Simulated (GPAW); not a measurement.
# The basis that the transmission of a Ru chain with two Na atoms in line needs, part 2 of 2

Aim: T(E), conductance and thermopower of a Ru chain with two Na atoms in line, and what cheaper settings cost in accuracy.

GPAW 26.7.0; GPAW LCAO, PAW setups; Landauer transmission from Green's functions with principal layers (ASE), zero bias.

So far, transmission at the Fermi level (one spin): step 2 (double-zeta polarised basis, PBE, GPAW) 0.905; step 3 (basis szp(dzp), PBE, GPAW) 0.919; step 4 (basis sz(dzp), PBE, GPAW) 0.925; step 5 (revPBE) 0.912.

**8. Grid spacing 0.16, mixing 0.02, mixing history 5 (continued)**

Crossings of the lead's bands, unfolded to its shortest repeat. The open channels, zone mean by energy, zero at the Fermi level:

```csv
energy (eV),"open channels, zone mean"
-3.00,3
-2.77,3
-2.55,3
-2.40,3
-2.17,3
-1.95,3
-1.73,3
-1.57,3
-1.35,3
-1.12,6
-0.90,6
-0.75,6
-0.53,6
-0.30,6
-0.07,6
0.00,6
0.07,6
0.30,4
0.53,4
0.75,4
0.90,4
1.12,4
1.35,4
1.57,4
1.73,3
1.95,3
2.17,1
2.40,1
2.55,1
2.77,3
3.00,3
```

Not self-consistent under bias; the bias window is split evenly. The current through one cell, from the zero-bias transmission by bias:

```csv
bias (V),"current through one cell, from the zero-bias transmission (μA)"
0.100,6.99
0.200,13.9
0.500,33.8
1.000,63.1
1.500,87.4
2.000,107
```

Table of transmission of the three most open eigenchannels by energy, zero at the Fermi level:

```csv
energy (eV),channel 1,channel 2,channel 3
-3.00,3.2e-5,4.7e-6,4.2e-6
-2.77,5.4e-5,4.3e-6,3.8e-6
-2.55,9.4e-5,3.9e-6,3.9e-6
-2.40,1.4e-4,4.1e-6,4.1e-6
-2.17,2.4e-4,4.4e-6,4.4e-6
-1.95,4.6e-4,4.6e-6,4.6e-6
-1.73,9.2e-4,4.6e-6,4.6e-6
-1.57,0.00162,4.4e-6,4.4e-6
-1.35,0.00561,3.8e-6,3.8e-6
-1.12,0.0512,0.00309,3.1e-6
-0.90,0.14,2.3e-5,2.1e-6
-0.75,0.212,1.4e-6,1.4e-6
-0.53,0.378,1.5e-6,3.0e-7
-0.30,0.591,6.9e-7,6.9e-7
-0.07,0.846,5.7e-6,5.7e-6
0.00,0.906,9.6e-6,9.6e-6
0.07,0.947,1.5e-5,1.5e-5
0.30,0.997,4.4e-5,4.4e-5
0.53,0.982,1.0e-4,1.0e-4
0.75,0.921,2.2e-4,2.2e-4
0.90,0.871,3.7e-4,3.7e-4
1.12,0.808,8.2e-4,8.2e-4
1.35,0.774,0.00185,0.00185
1.57,0.766,0.00405,0.00405
1.73,0.763,0.00640,0.00640
1.95,0.769,0.0103,0.0103
2.17,0.774,4.9e-7,6.0e-8
2.40,0.778,3.9e-7,2.0e-8
2.55,0.781,4.2e-7,4.2e-7
2.77,0.787,0.763,0.763
3.00,0.983,0.983,0.792
```

The conductance equals that of the dzp run to 0.2 %.

**9. Another change of settings**

A last run, with other settings again.

File run.py:

```python
import json
import numpy as np
from ase import Atoms
from ase.transport.calculators import TransportCalculator
from gpaw import GPAW, FermiDirac
from gpaw.lcao.tools import get_lcao_hamiltonian
from scipy.linalg import eigh

# The junction with lead layers at both ends, along the third cell vector
device = Atoms(
    ['Ru', 'Ru', 'Ru', 'Ru', 'Ru', 'Ru', 'Ru', 'Na', 'Na', 'Ru', 'Ru', 'Ru', 'Ru', 'Ru', 'Ru', 'Ru'],
    positions=[
        [4.50000, 4.50000, 1.12500],
        [4.50000, 4.50000, 3.37500],
        [4.50000, 4.50000, 5.62500],
        [4.50000, 4.50000, 7.87500],
        [4.50000, 4.50000, 10.12500],
        [4.50000, 4.50000, 12.37500],
        [4.50000, 4.50000, 14.62500],
        [4.50000, 4.50000, 17.28570],
        [4.50000, 4.50000, 20.58570],
        [4.50000, 4.50000, 23.24640],
        [4.50000, 4.50000, 25.49640],
        [4.50000, 4.50000, 27.74640],
        [4.50000, 4.50000, 29.99640],
        [4.50000, 4.50000, 32.24640],
        [4.50000, 4.50000, 34.49640],
        [4.50000, 4.50000, 36.74640]],
    cell=[[9.0, 0.0, 0.0], [0.0, 9.0, 0.0], [0.0, 0.0, 37.8714]],
    pbc=True)

# One principal layer of the lead: the first 5 atoms of the device
lead = Atoms(
    ['Ru', 'Ru', 'Ru', 'Ru', 'Ru'],
    positions=[
        [4.50000, 4.50000, 1.12500],
        [4.50000, 4.50000, 3.37500],
        [4.50000, 4.50000, 5.62500],
        [4.50000, 4.50000, 7.87500],
        [4.50000, 4.50000, 10.12500]],
    cell=[[9.0, 0.0, 0.0], [0.0, 9.0, 0.0], [0.0, 0.0, 11.25]],
    pbc=True)

settings = dict(mode='lcao', basis='dzp', xc='PBE', h=0.2,
                occupations=FermiDirac(0.1), maxiter=100,
                mixer=dict(beta=0.9, nmaxold=1, weight=1.0),
                convergence=dict(density=0.0001))
energies = np.arange(-3, 3 + 1e-9, 0.075)
eta = 0.0001
n1, n2 = 1, 1
# k and -k transmit alike, so half of the mesh across the current serves
mesh = [(i, j) for i in range(n1) for j in range(n2) if (i, j) <= (-i % n1, -j % n2)]
weights = np.array([1 if (i, j) == (-i % n1, -j % n2) else 2 for i, j in mesh]) / (n1 * n2)

# [... helper functions left out ...]
fermi_lead = ground_state(lead, (1, 1, 10), 'lead.txt')
fermi_device = ground_state(device, (1, 1, 2), 'device.txt')
# [... loop over the mesh left out, but for ...]
        # Shift the lead onto the potential of the device's first layer
        shift = ((H[:, 0, 0] - H0[:, 0, 0]) / S0[0, 0]).real.mean()
# [...]
kT = 8.617333e-5 * 77
bias = [0.1, 0.2, 0.5, 1.0, 1.5, 2.0]
# [... integrals and printing left out ...]
```

The run is started by

```sh
OMP_NUM_THREADS=1 OPENBLAS_NUM_THREADS=1 python run.py
```

The job ended after 8 min (1 thread of Arm Neoverse N1, shared host; peak memory 0.42 GiB).

The fault put into the input: mixing far too strong, under a cap of 100 iterations, which ended the run (beta = 0.9, nmaxold = 1 and weight = 1.0).

**10. What came out**

- conductance: 0.904 G₀
- transmission at the Fermi level, mean of the spins: 0.905
- thermopower: about 0 (under 1.5 μV/K)
- open channels of the lead there: 6

In words: In the dzp basis the junction conducts 0.904 G₀ at 77 K, with T = 0.905 a spin at the Fermi level; the sz basis reaches that conductance within 10 %. The scatterer reflects about 85 % of the incoming channels at the Fermi level. At the Fermi level one eigenchannel carries the current (0.90). Measured against the first run (dzp), the nearest curve is that of dzp-revPBE (r.m.s. 0.036) and the farthest that of sz (0.29). Over the compared runs wall time goes from 209 s (sz) to 426 s (dzp), on a shared host. The geometry was built from estimated bond lengths and not relaxed, so the numbers describe this model structure. The run had no spin polarisation, so a magnetic state, which chains and small molecules with open shells often have, wasn't tested. An evenly spaced straight chain is an idealisation: free chains tend to dimerise, zigzag or, where a band edge lies near the Fermi level, turn magnetic. The currents use the zero-bias T(E) throughout, which holds only while the bias is small against the distance to the nearest feature. The energy step is wider than the thermal energy, so the conductance and thermopower rest on interpolation of T(E).

[Logs are printed without paths, hosts, clocks, repeated set-up lines and the standing remarks that a program may print on its own settings, such as how far it seeks lower states.]

[Hosts, paths, dates, database ids (printed as entryN), source tags and the programs' standing remarks are cut or masked in the printed files.]
